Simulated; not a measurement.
Computed results, one entry a study.

### Gaps and forces of random alloy of the diamond Si-C (dilute carbon) line, x = 0.0469 (64 atoms) up the ladder of functionals

The cell holds 64 atoms: 61 Si and 3 C. Cell: a = 10.759 Å, b = 10.759 Å, c = 10.759 Å, α = 90.0°, β = 90.0°, γ = 90.0°. It derives from Si (diamond Si-C (dilute carbon)) and C, repeated 2×2×2. diamond Si-C (dilute carbon): 64 atoms, 3 of 64 Si sites given to C at random, cell and internal coordinates interpolated linearly between the end members (Vegard's rule); not relaxed, displaced by a Gaussian of 0.02 A. Lattice constants are starting values near those of PBE.

* method: Kohn-Sham DFT, PBE, PAW (set soft_2), plane waves (and 7 further levels or steps)
* program: unnamed code
* settings of one run: cutoff 420 eV, 1×1×1 k-mesh, Fermi-Dirac occupations, smearing width 0.05 eV, threads 4, repeats 1×1×1, PAW set soft 2
* cost: 9 runs, 13 min in all on 4 threads of AMD EPYC 7B13 (Zen 3), shared host (the runs of this entry)
* notes: One k-point samples the zone, so gaps and level spacings can miss the band edges. The geometry was built by rule, was displaced at random and isn’t relaxed at this level: its force components are 0.71 eV/Å r.m.s. The host structure and its lattice constant were typed by rule, without a check against the phase diagram. Only the Γ point is sampled, in a cell whose shortest periodic width is 11 Å.
* free energy per atom: -617.5004 eV/atom
* density: 2.332 g/cm³
* pressure: 2.152 GPa
* r.m.s. force component: 0.7147 eV/Å
* spacing of highest filled and lowest empty level: 0.3776 eV
* wall time of the 9 DFT runs: 13 min

In order of size, the gap is 0.273 eV (PBEsol), 0.291 eV (LDA), 0.378 eV (PBE), 0.537 eV (r2SCAN), 0.984 eV (HSE06), 1.65 eV (B3LYP) and 1.67 eV (PBE0). Among the changes of functional, dispersion, potentials or spin set against this reference that can be judged, functional PBE0 moves the forces most, by 59 meV/Å r.m.s. (8.2 %). Left aside here: functional HSE06, support functions (55 meV/Å).

[Hosts, paths, dates, database ids (printed as entryN), source tags and the programs' standing remarks are cut or masked in the printed files.]
